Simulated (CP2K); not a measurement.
Consider dimethylsilane at its PBE geometry (Å).

```xyz
11

C     1.4624    0.6099   -0.0544
Si    0.1153   -0.6383    0.3308
C    -1.5671   -0.0368   -0.2437
H     2.4455    0.2541    0.2838
H     1.2635    1.5695    0.4440
H     1.5271    0.7994   -1.1354
H     0.0785   -0.8940    1.8046
H     0.4354   -1.9397   -0.3343
H    -2.3531   -0.7700   -0.0166
H    -1.8352    0.9081    0.2504
H    -1.5723    0.1379   -1.3291
```

Method: CP2K XAS_TDP, all-electron GAPW, PBEh(45%), aug-pc-1, TDA, ZORA, spin–orbit coupling.

Q: Predict the bright core excitations at the Si L₂,₃ edge.

Leading lines: Si2 101.55 eV. The leading line of an atom is its first one with 35 % of the strongest within 2.5 eV of its lowest line over the strength cut. 

The first six lines of each atom computed with a strength over 0.0003:

```
                       atom  energy (eV)  states  strength, one atom
Si2 (bonded to 2 C and 2 H)       101.31       1              0.0026
                                  101.35       1              0.0004
                                  101.38       1              0.0012
                                  101.47       2              0.0026
                                  101.55       1              0.0049
                                  101.83       3              0.0010
```

Lines are vertical, at one geometry, with no vibrational structure. Without a correction of the core level, line positions, and the gaps between valence and Rydberg lines, follow the share of exact exchange. Rydberg lines, and the discretised continuum above threshold, depend on the basis and the box.

Measured cost: 48 s on 2 threads of Arm Neoverse V1, shared host (CP2K, core-level spectrum, PBEh(45%), all-electron, C2H8Si, 11 atoms, basis aug-pc-1).

[Banner, clock and machine lines of the logs are left out without a mark of their own.]

[Logs are printed without paths, hosts, clocks, repeated set-up lines and the standing remarks that a program may print on its own settings, such as how far it seeks lower states.]

[Hosts, paths, dates, database ids (printed as entryN), source tags and the programs' standing remarks are cut or masked in the printed files.]
